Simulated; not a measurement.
Stack of 1T-IrSTe under TaSi2As4, shifted by two thirds of the diagonal in a perpendicular field. The cell holds 10 atoms: 1 Te, 1 Ir, 1 S, 4 As, 2 Si and 1 Ta. Its edges and angles: a = 3.633 Å, b = 3.633 Å, c = 33.177 Å, α = 90.0°, β = 90.0°, γ = 120.0°. Regions: layer 1: 1T-IrSTe, 3 atoms (1 Te, 1 Ir and 1 S); layer 2: TaSi2As4, 7 atoms (4 As, 2 Si and 1 Ta). Vacuum lies along c. The calculation used plane-wave DFT, PBE-D3(BJ), built-in PAW (and 1 further level or step), with cutoff 420 eV, 18×18×1 k-mesh, Fermi-Dirac occupations, smearing width 0.05 eV, 2 layers, PAW set soft 2 in one of its runs. The gap without field is none and the work function, upper face is 4.90 eV. The step between the vacuum levels is 0.370 eV and the equivalent conductor thickness, atoms held is 17.6 Å. It took 9 runs, 18 min in all on 4 threads of Arm Neoverse V2, shared host (the runs of this entry). The induced dipole equals that of a perfect conductor 17.60 Å thick, while the outer atoms lie 15.18 Å apart. The two faces differ: the vacuum level above lies 0.37 eV higher than the one below. The program's warnings: xc potential rough in thin density. There is no gap over 0.03 eV, with or without the field. The first relaxation ran with spin and lost its moment, and the later runs have none; other magnetic states were not tried. Spin-orbit coupling is left out, which matters for the bands of elements this heavy. The outer anions sit over the metal atoms, one of several polytypes of such layers and not the lowest for every compound.

[Hosts, paths, dates, database ids (printed as entryN), source tags and the programs' standing remarks are cut or masked in the printed files.]

[Maps of the electrostatic potential energy from the program leave out the sawtooth potential of an applied field or a dipole correction, so their vacuum need not be flat; planar profiles and work functions include it.]
